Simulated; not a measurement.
**BiBr3 monolayer in a perpendicular field**

Wanted: the out-of-plane response of the BiBr3 monolayer. A positive field points along +c.

Method: plane-wave DFT, PBEsol-D3(BJ), built-in PAW, in the first sound run; inputs show where later runs differ.

This is a report of a sequence of runs, with most program output left out.

### 1. Starting point

The cell holds 8 atoms: 6 Br and 2 Bi. Its edges and angles: a = 6.641 Å, b = 6.641 Å, c = 37.028 Å, α = 90.0°, β = 90.0°, γ = 120.0°. Vacuum lies along c.

### 2. Relaxing the slab

The starting cell is a guess, so the in-plane lattice and the atoms are relaxed first, with the slab cut off from its images along the normal.

Input file input.yaml:

```yaml
crystal:
  lattice:
    - [6.641, 0.0, 0.0]
    - [-3.3205, 5.7512747065, 0.0]
    - [0.0, 0.0, 37.0282960015]
  atoms:
    - { symbol: Br, position: [0.64, 0.0, 0.4591083532] }
    - { symbol: Br, position: [0.0, 0.64, 0.4591083532] }
    - { symbol: Br, position: [0.36, 0.36, 0.4591083532] }
    - { symbol: Bi, position: [0.3333333333, 0.6666666667, 0.5] }
    - { symbol: Bi, position: [0.6666666667, 0.3333333333, 0.5] }
    - { symbol: Br, position: [0.36, 0.0, 0.5408916468] }
    - { symbol: Br, position: [0.0, 0.36, 0.5408916468] }
    - { symbol: Br, position: [0.64, 0.64, 0.5408916468] }
  periodic: [true, true, false]
kpoints:
  mp_grid: { grid: [6, 6, 1] }
hamiltonian:
  xc: pbesol
  dispersion: d3bj
scf:
  occupations: { method: fermi_dirac, width: 0.05 }
  convergence: { dr2_threshold: 1.0e-09 }
relax:
  f_tol: 0.004
  max_steps: 90
  cell: {}
output:
  write_potential: true
  write_density: true
  volumetric_format: npy
```

On the command line:

```sh
> dft run input.yaml --threads 4 --pin off --max-ram 12288MiB --backend cpu --events-out ev --progress --plain --runs-dir out
```

Wall time 38 s (4 threads of AMD EPYC 9R14 (Zen 4), shared host); peak memory 2.4 GiB; 2.4 min of CPU time.

The steps of the relaxation:

```tsv
step	energy less that of the first step (eV)	largest force component (eV/Å)	volume (Å³)
1	0.0000	2.6448	1414.27
2	-2.5567	0.6059	1447.05
3	-2.8396	0.1538	1492.47
4	-2.8813	0.0044	1533.27
5	-2.8885	0.0283	1559.77
6	-2.8900	0.0149	1575.69
7	-2.8901	0.0010	1577.14
8*	-2.8931	0.0011	1577.14
```

Relaxation steps marked * repeat the geometry before them on a plane-wave basis chosen anew for their cell, so energy and pressure can jump there.

Forces are held to the 12 operations that the run works with; a distortion that breaks them can't arise in this run.

```tsv
cell as run	before	after	change
a (Å)	6.641	7.013	+5.6 %
b (Å)	6.641	7.013	+5.6 %
```

The atoms that moved most (Å, along periodic axes as changes of fractional coordinates times the final cell, across vacuum about the mean position):

```tsv
atom	dx	dy	dz	length
Br8	0.074	0.128	0.154	0.213
Br7	0.074	-0.128	0.154	0.213
Br6	-0.148	0.000	0.154	0.213
Br2	-0.074	0.128	-0.154	0.213
Br1	0.148	0.000	-0.154	0.213
Br3	-0.074	-0.128	-0.154	0.213
```

Final coordinates:

```cif
data_structure
_symmetry_space_group_name_H-M 'P 1'
_symmetry_Int_Tables_number 1
_cell_length_a 7.0130
_cell_length_b 7.0130
_cell_length_c 37.0283
_cell_angle_alpha 90.000
_cell_angle_beta 90.000
_cell_angle_gamma 120.000
_cell_volume 1577.14
loop_
_atom_site_label
_atom_site_type_symbol
_atom_site_fract_x
_atom_site_fract_y
_atom_site_fract_z
_atom_site_occupancy
Br1 Br 0.66108 0.00000 0.45496 1
Br2 Br 0.00000 0.66108 0.45496 1
Br3 Br 0.33892 0.33892 0.45496 1
Bi4 Bi 0.33333 0.66667 0.50000 1
Bi5 Bi 0.66667 0.33333 0.50000 1
Br6 Br 0.33892 0.00000 0.54504 1
Br7 Br 0.00000 0.33892 0.54504 1
Br8 Br 0.66108 0.66108 0.54504 1
```

This step gave:

- gap on the k-mesh: 2.939 eV

The lattice constant a goes from 6.641 to 7.013 Å.

### 3. Atoms held, field 0, start network

A sawtooth potential applies the field, turning back in the middle of the vacuum. With the dipole correction the typed value is the field outside the slab. The induced dipole is small, so the SCF threshold is tight.

The cell differs from the one that the last finished run ended in (c 37.028 → 21.336 Å).

Input file input.yaml:

```yaml
crystal:
  lattice:
    - [7.0129947366, 0.0, 0.0]
    - [-3.5064973683, 6.0734315985, 0.0]
    - [0.0, 0.0, 21.3358161242]
  atoms:
    - { symbol: Br, position: [0.661080258, 0.0, 0.4218259076] }
    - { symbol: Br, position: [0.0, 0.661080258, 0.4218259076] }
    - { symbol: Br, position: [0.338919742, 0.338919742, 0.4218259076] }
    - { symbol: Bi, position: [0.3333333333, 0.6666666667, 0.5] }
    - { symbol: Bi, position: [0.6666666667, 0.3333333333, 0.5] }
    - { symbol: Br, position: [0.338919742, 0.0, 0.5781740924] }
    - { symbol: Br, position: [0.0, 0.338919742, 0.5781740924] }
    - { symbol: Br, position: [0.661080258, 0.661080258, 0.5781740924] }
kpoints:
  mp_grid: { grid: [12, 12, 1] }
  band_path:
    path: [[0, 0, 0], [0.5, 0, 0], [0.33333333, 0.33333333, 0], [0, 0, 0]]
    npoints: 16
hamiltonian:
  xc: pbesol
  dispersion: d3bj
scf:
  occupations: { method: fermi_dirac, width: 0.05 }
  convergence: { dr2_threshold: 1.0e-10 }
efield:
  axis: 3
  dipole_correction: true
  ramp_position: 0.97
  ramp_width: 0.06
  amplitude: 0
output:
  dos: { projected: true, e_range: [-6, 5] }
  bader: true
  write_potential: true
  write_density: true
  volumetric_format: npy
  elf: true
```

It took 32 s on 4 threads; peak memory 2.1 GiB.

Numbers from this step:

| Quantity | Value |
| --- | --- |
| dipole along the normal | -2.71e-7 e·Å |
| gap along the path | 2.938 eV |
| smallest direct gap along the path | 3.128 eV |
| ionisation energy, upper face | 7.059 eV |
| electron affinity, upper face | 4.121 eV |
| gap, the smaller of path and mesh | 2.938 eV |

Running mean over a fixed 2.5 Å (it still follows the layers) of the planar mean; the ramp of the sawtooth is left out. Electron's electrostatic potential energy less the Fermi level against z:

```tsv
z (Å)	electron's electrostatic potential energy less the Fermi level (eV)
2.96	5.51
3.41	5.51
3.85	5.51
4.15	5.51
4.59	5.51
5.04	5.51
5.48	5.51
5.93	5.50
6.22	5.47
6.67	5.36
7.11	4.85
7.56	3.22
8.00	0.994
8.45	-0.740
8.74	-1.56
9.19	-3.22
9.63	-4.94
10.08	-5.10
10.52	-4.20
10.82	-4.20
11.26	-5.10
11.71	-4.94
12.15	-3.22
12.59	-1.56
12.89	-0.740
13.33	0.994
13.78	3.22
14.22	4.85
14.67	5.36
15.11	5.47
15.41	5.50
15.85	5.51
16.30	5.51
16.74	5.51
17.19	5.51
17.48	5.51
17.93	5.51
18.37	5.51
```

The density of states has structure finer than the step of the table below, so its rows give means over 0.2 eV, whole bins alone (the curve runs from -6 to 3.37 eV). Peaks (eV: height): -2.66: 50.4, -2.61: 34.7, -2.20: 82.9, -2.03: 52.4, -1.56: 32.5, 2.19: 29.1, 2.52: 34.7.

Table of density of states by energy, zero at the Fermi level of the run, which the smearing sets inside the gap; means over each step:

```tsv
energy (eV)	density of states (states/eV a cell)
-5.4	0
-5.2	3.31
-5.0	9.71
-4.8	6.70
-4.6	6.41
-4.4	2.59
-4.2	9.24
-4.0	6.88
-3.8	4.60
-3.6	5.39
-3.4	0.128
-3.2	4.82
-3.0	9.28
-2.8	16.6
-2.6	23.6
-2.4	12.7
-2.2	24.2
-2.0	15.0
-1.8	8.07
-1.6	11.7
-1.4	0
-1.2	0
-1.0	0
-0.8	0
-0.6	0
-0.4	0
-0.2	0
0.0	0
0.2	0
0.4	0
0.6	0
0.8	0
1.0	0
1.2	0
1.4	0.403
1.6	1.42
1.8	7.64
2.0	5.19
2.2	13.2
2.4	4.48
2.6	10.8
2.8	5.75
3.0	5.45
3.2	1.94
```

Projected DOS per atom over height of the atomic layer and energy from the Fermi level. Layers: Br3 Bi2 Br3 from below.

Values in states/eV, 22 rows by 3 columns, each cell a mean:
```
0.18 0.86 0.18
0.48 2.34 0.48
0.62 3.14 0.62
0.33 1.96 0.33
0.04 0.21 0.04
0.00 0.00 0.00
0.00 0.00 0.00
0.00 0.00 0.00
0.00 0.00 0.00
0.00 0.00 0.00
0.00 0.00 0.00
1.11 0.42 1.11
1.98 0.14 1.98
2.52 0.09 2.52
2.90 0.06 2.90
0.57 0.03 0.57
0.69 0.59 0.69
1.02 1.08 1.02
0.57 0.77 0.57
0.98 1.50 0.98
0.07 0.11 0.07
0.00 0.00 0.00
```
Columns: height of the atomic layer (Å) from 9 to 12.3; rows upwards: energy from the Fermi level (eV) from -5.96 to 3.31.

The electronic bands at the labelled points (eV, zero at the Fermi level of the run, which the smearing sets inside the gap):

```tsv
point	band 33	band 34	band 35	band 36	band 37	band 38	band 39	band 40
Γ	-1.99	-1.99	-1.78	-1.74	1.39	2.17	2.17	2.53
halfway	-2.11	-2.07	-1.67	-1.55	1.75	2.12	2.22	2.45
M	-2.21	-2.03	-1.78	-1.56	1.92	1.98	2.25	2.50
halfway	-2.10	-2.02	-1.79	-1.66	1.85	1.94	2.17	2.56
K	-2.01	-2.01	-1.79	-1.79	1.84	1.84	2.12	2.61
halfway	-2.18	-2.01	-1.68	-1.57	1.75	2.20	2.21	2.46
Γ	-1.99	-1.99	-1.78	-1.74	1.39	2.17	2.17	2.53
```

Electrostatic potential energy in the ca plane at fractional y = 0.333, with atoms of Br and Bi within 0.2 Å of it. With pseudopotentials it is smooth inside the atoms' cores, unlike the true potential.

Ten even steps from '0' (-65 eV) to '9' (3 eV), each cell a mean:
```
99999999999999999999999999830005999999999999
99999999999999999999999999873248999999999999
99999999999999999999999888888789999999999999
99999999999999999999998656789999999999999999
99999999999999999999986201479999999999999999
99999999999999999999984000168999999999999999
99999999999999999999983000168999999999999999
99999999999999999999986100379999999999999999
99999999999999999999988655789999999999999999
99999999999999999998888888899999999999999999
99999999999999999963258999999999999999999999
99999999999999999820017999999999999999999999
99999999999999999710006999999999999999999999
99999999999999999830027999999999999999999999
99999999999999999975579999999999999999999999
99999999999999999999999999999999999999999999
99999999999999999999999999986678999999999999
99999999999999999999999999851026999999999999
99999999999999999999999999820004999999999999
```
Columns run along c (16.0 Å, from fractional 0.09 to 0.84 of the cell; values clipped at the 3rd and 97th percentile), rows up along a (7.0 Å). Atoms in or near the plane, at fractional coordinates: Br at (0.42, 0.34), Bi at (0.50, 0.67), Br at (0.58, 0.00).

ELF in the ca plane at fractional y = 0.333, with atoms of Br and Bi within 0.2 Å of it. It is the smooth field of the valence electrons, not physical close to the nuclei.

Ten even steps from '0' (0.00) to '9' (0.88), each cell a mean:
```
00000000000000000000000015882059974200000000
00000000000000000000000013798799863100000000
00000000000000000000001223468998742000000000
00000000000000000000013444334665420000000000
00000000000000000000124433432111000000000000
00000000000000000000135221442000000000000000
00000000000000000000135221342000000000000000
00000000000000000011124423441000000000000000
00000000000000012455433444421000000000000000
00000000000000135789875333210000000000000000
00000000000000257998898521000000000000000000
00000000000001368982169730000000000000000000
00000000000001368970049840000000000000000000
00000000000001258984379730000000000000000000
00000000000000146899998510023432100000000000
00000000000000024688886201368886521000000000
00000000000000001244542003799999752000000000
00000000000000000000000015896479963100000000
00000000000000000000000026981039974100000000
```
Columns run along c (16.0 Å, from fractional 0.09 to 0.84 of the cell), rows up along a (7.0 Å). Atoms in or near the plane, at fractional coordinates: Br at (0.42, 0.34), Bi at (0.50, 0.67), Br at (0.58, 0.00).

Valence density in the ca plane at fractional y = 0.333, with atoms of Br and Bi within 0.2 Å of it. It is the smooth field of the valence electrons, not physical close to the nuclei.

Ten steps, logarithmic in the rise over the least value, from '0' (0.0 e/Å³) to '9' (7.1 e/Å³), each cell a mean:
```
00000000000000000000000012455455310000000000
00000000000000000000001112355654210000000000
00000000000000000000111233344443100000000000
00000000000000000000123455433221000000000000
00000000000000000000125788642110000000000000
00000000000000000000136999842100000000000000
00000000000000000000136999852100000000000000
00000000000000000001235888642100000000000000
00000000000000000112234565421100000000000000
00000000000000001234443333211100000000000000
00000000000000001355654321110000000000000000
00000000000000012465555321000000000000000000
00000000000000012564355310000000000000000000
00000000000000002455565310000000000000000000
00000000000000001345553210111110000000000000
00000000000000000123332111123332100000000000
00000000000000000011111111345553200000000000
00000000000000000000000012456555310000000000
00000000000000000000000012464355310000000000
```
Columns run along c (16.0 Å, from fractional 0.09 to 0.84 of the cell), rows up along a (7.0 Å). Atoms in or near the plane, at fractional coordinates: Br at (0.42, 0.34), Bi at (0.50, 0.67), Br at (0.58, 0.00).

The gap is 2.94 eV, with the valence edge 7.06 eV and the conduction edge 4.12 eV under the upper vacuum level. Spin-orbit coupling, left out in this run, matters for the bands of elements this heavy.

### 4. Atoms held, field 0.1 V/Å

input.yaml: that of step 3 with these lines changed.

```diff
@@ -28,8 +28,6 @@
   dipole_correction: true
-  ramp_position: 0.97
-  ramp_width: 0.06
-  amplitude: 0
+  ramp_position: 0.9484
+  ramp_width: 0.1031
+  amplitude: 0.1
 output:
-  dos: { projected: true, e_range: [-6, 5] }
-  bader: true
   write_potential: true
@@ -37,2 +35 @@
   volumetric_format: npy
-  elf: true
```

It took 23 s on 4 threads; peak memory 1.8 GiB; 88 s of CPU time.

The dipole is 0.116 e·Å, and the gap 2.938 eV.

### 5. Single point, field -0.1 V/Å

input.yaml: that of step 4 with these lines changed.

```diff
@@ -30,3 +30,3 @@
   ramp_width: 0.1031
-  amplitude: 0.1
+  amplitude: -0.1
 output:
```

Wall time 23 s (4 threads); peak memory 1.8 GiB; 88 s of CPU time.

The dipole is -0.116 e·Å, and the gap 2.938 eV.

### 6. Single point, field 0.2 V/Å

input.yaml: that of step 5 with these lines changed.

```diff
@@ -30,3 +30,3 @@
   ramp_width: 0.1031
-  amplitude: -0.1
+  amplitude: 0.2
 output:
```

The job ended after 24 s (4 threads; peak memory 1.8 GiB).

The dipole is 0.231 e·Å, and the gap 2.938 eV.

### 7. Atoms held, field -0.2 V/Å

input.yaml: that of step 6 with these lines changed.

```diff
@@ -30,3 +30,3 @@
   ramp_width: 0.1031
-  amplitude: 0.2
+  amplitude: -0.2
 output:
```

It took 23 s on 4 threads; peak memory 1.8 GiB.

The dipole is -0.231 e·Å, and the gap 2.938 eV.

### 8. Atoms held, field 0.35 V/Å

input.yaml: that of step 7 with these lines changed.

```diff
@@ -28,6 +28,8 @@
   dipole_correction: true
-  ramp_position: 0.9484
-  ramp_width: 0.1031
-  amplitude: -0.2
+  ramp_position: 0.921
+  ramp_width: 0.158
+  amplitude: 0.35
 output:
+  dos: { projected: true, e_range: [-6, 5] }
+  bader: true
   write_potential: true
@@ -35 +37,2 @@
   volumetric_format: npy
+  elf: true
```

The job ended after 34 s (4 threads; peak memory 2 GiB; 2.2 min of CPU time).

The dipole is 0.405 e·Å, and the gap 2.936 eV.

### 9. Response, atoms held

This step: plane-wave DFT, PBEsol-D3(BJ), built-in PAW; response to a field along the normal, atoms held.

The dipoles give the slope, and the difference of two potentials shows where the field is screened.

Numbers from this step:

* equivalent conductor thickness p/(ε₀AE): 4.915 Å
* distance between the outer atoms: 3.336 Å

Table of dipole of the cell by applied field:

```tsv
applied field (V/Å)	dipole of the cell (e·Å)
-0.200	-0.231
-0.100	-0.116
0.000	0
0.100	0.116
0.200	0.231
0.350	0.405
```

Local field over the applied field, running mean. From the potentials at -0.1 and 0.1 V/Å; running mean over 2.5 Å. Table of local field over applied field by z:

z (Å), local field over applied field and a bar from the least value:
```
      4.5      0.999 ##############################
      5.0      0.998 ##############################
      5.5      0.993 ##############################
      6.0      0.979 #############################
      6.5      0.939 ############################
      7.0      0.848 #########################
      7.5      0.704 ####################
      8.0      0.535 ##############
      8.5      0.364 #########
      9.0      0.223 ####
      9.5      0.142 #
     10.0      0.112 
     10.5      0.101 
     11.0      0.104 
     11.5      0.119 #
     12.0      0.161 ##
     12.5      0.264 #####
     13.0      0.419 ###########
     13.5      0.592 ################
     14.0      0.755 ######################
     14.5      0.884 ##########################
     15.0      0.956 #############################
     15.5      0.985 ##############################
     16.0      0.996 ##############################
     16.5      0.999 ##############################
     17.0      1.000 ##############################
```

Electrons, planar mean, per unit field. Table of induced electron density by z:

z (Å), induced electron density (e/Å³ per V/Å) and a bar from the least value:
```
      4.5    0.00000 ##############
      5.0    0.00001 ##############
      5.5    0.00003 ##############
      6.0    0.00009 ###############
      6.5    0.00028 ################
      7.0    0.00084 ##################
      7.5    0.00210 ########################
      8.0    0.00347 ##############################
      8.5    0.00230 #########################
      9.0    0.00098 ###################
      9.5    0.00028 ################
     10.0   -0.00061 ############
     10.5   -0.00038 #############
     11.0    0.00061 #################
     11.5    0.00041 ################
     12.0   -0.00056 ############
     12.5   -0.00127 #########
     13.0   -0.00296 #
     13.5   -0.00316 
     14.0   -0.00160 #######
     14.5   -0.00059 ############
     15.0   -0.00019 #############
     15.5   -0.00006 ##############
     16.0   -0.00002 ##############
     16.5    0.00000 ##############
     17.0    0.00000 ##############
```

The smaller of the gaps on the path and on the k-mesh, counted as 0 under 0.03 eV. The gap stays at 2.94 eV for applied field from -0.2 to 0.35 V/Å.

By hand: between -0.1 and 0.1 V/Å the dipole changes by 0.2314 e·Å, a slope of 1.157 e·Å²/V. A perfect conductor of thickness t has p = ε₀AEt, so t = 180.95 × 1.157 / 42.593 = 4.91 Å (e/ε₀ = 180.95 V·Å, A in Å²).

The induced dipole is that of a conductor 4.91 Å thick.

### 10. Relaxing in the field, field 0.1 V/Å

This step: plane-wave DFT, PBEsol-D3(BJ), built-in PAW.

Now the atoms may follow the field. A weak field makes forces of meV/Å to tens of meV/Å, so the force tolerance is set well below the usual one.

input.yaml, the sections that differ from step 8:

```yaml
kpoints:
  mp_grid: { grid: [6, 6, 1] }
efield:
  axis: 3
  dipole_correction: true
  ramp_position: 0.9484
  ramp_width: 0.1031
  amplitude: 0.1
relax:
  f_tol: 0.001
  max_steps: 60
output:
  write_potential: true
  write_density: true
  volumetric_format: npy
# crystal, hamiltonian, scf: as in step 8
```

Elapsed: 11 s, on 4 threads; peak memory 1.3 GiB.

Hardly anything moved in the relaxation; the energy changed by under 0.2 meV an atom.

Numbers from this step:

| Item | Value |
| --- | --- |
| gap on the k-mesh | 2.941 eV |
| dipole along the normal | 0.1221 e·Å |

The relaxation took 3 steps and lowered the energy by 3.2e-4 eV; the largest force on the free atoms ends at 4.1e-4 eV/Å.

The dipole is 0.122 e·Å, and the gap on the mesh 2.941 eV.

### 11. Field on, atoms free, field -0.1 V/Å

The opposite sign, again from the field-free geometry; the difference of the two cancels what relaxes without a field.

input.yaml: that of step 10 with these lines changed.

```diff
@@ -27,3 +27,3 @@
   ramp_width: 0.1031
-  amplitude: 0.1
+  amplitude: -0.1
 relax:
```

Elapsed: 11 s, on 4 threads; peak memory 1.3 GiB; 40 s of CPU time.

No atom moved by 0.005 Å in the relaxation.

Numbers from this step:

```yaml
dipole_along_the_normal: -0.1221 e·Å
```

The relaxation took 3 steps and lowered the energy by 3.2e-4 eV; the largest force on the free atoms ends at 4.1e-4 eV/Å.

The dipole is -0.122 e·Å, and the gap on the mesh 2.941 eV.

(Part 1 of 2 ends here.)

[Logs are printed without paths, hosts, clocks, repeated set-up lines and the standing remarks that a program may print on its own settings, such as how far it seeks lower states.]

[Hosts, paths, dates, database ids (printed as entryN), source tags and the programs' standing remarks are cut or masked in the printed files.]

[Maps of the electrostatic potential energy from the program leave out the sawtooth potential of an applied field or a dipole correction, so their vacuum need not be flat; planar profiles and work functions include it.]

[The density of states shown here was stored with 400 of the rows of the run's finer table, so its peaks can read low, often by over a quarter, or be missed, and its means over a window can be off by a tenth or more.]
